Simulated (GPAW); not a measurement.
Entries from a set of simulations; values are calculated unless marked as measured.

SnTe (honeycomb monolayer): G0W0 with GPAW, start to end. The cell holds 2 atoms: 1 Sn and 1 Te. Cell: a = 4.175 Å, b = 4.175 Å, c = 11.400 Å, α = 90.0°, β = 90.0°, γ = 120.0°. Vacuum lies along c. The calculation used DFT, PBE, plane waves, PAW (and 1 further level or step) in GPAW 26.7.0, with cutoff 550 eV, GPAW PAW setups 1.2.1 data release, 6×6×1 k-mesh in one of its runs. The PBE gap is 1.91 eV, indirect, the G0W0 gap on the mesh is 2.85 eV and the GW settings are 6×6×1 mesh, 129 bands, screening to 48 eV, full frequency, Hilbert transform. The known limits are not at the basis limit; no spin-orbit coupling. G0W0 moves the gap on the mesh from 1.91 eV to 2.85 eV (+0.94 eV), with Z of 0.74 and 0.75 at the edges. Only 2 of the mesh's irreducible points were corrected, so a valley elsewhere could overtake. Values taken over the cell's volume include its vacuum. The start is a generated structure, not a measured one. Limits: no spin-orbit coupling. Bands and cutoff are finite, so the gap is not at the basis limit. The miss can reach some tenths of an eV and take either sign; the mesh is an error of its own.

Wall times in the study that this comes from, which may hold more runs than are used here (GPAW, PBE, SnTe, 2 atoms), on shared hosts:

| run | k-mesh | cutoff | bands | screening cutoff | frequencies | hardware | wall time |
| --- | --- | --- | --- | --- | --- | --- | --- |
| relaxation | 6×6×1 | 550 eV | – | – | – | 8 MPI ranks of Arm Neoverse V1 | 57 s |
| SCF | 9×9×1 | 450 eV | – | – | – | 8 MPI ranks of Arm Neoverse V1 | 5.7 s |
| bands | – | 450 eV | – | – | – | 8 MPI ranks of Arm Neoverse V1 | 8.1 s |
| states at fixed density | 6×6×1 | 450 eV | 289 | – | – | 7 MPI ranks of Arm Neoverse V1 | 52 s |
| G0W0 | 6×6×1 | 450 eV | 129 | 48 eV | full frequency | 8 MPI ranks of Arm Neoverse V1 | 32 s |

Each time is that of one step. Some steps read the files of earlier runs, which need not all be listed here.

[Runs of the session that timed out or met a known fault of the program may be left out.]

[Hosts, paths, dates, database ids (printed as entryN), source tags and the programs' standing remarks are cut or masked in the printed files.]
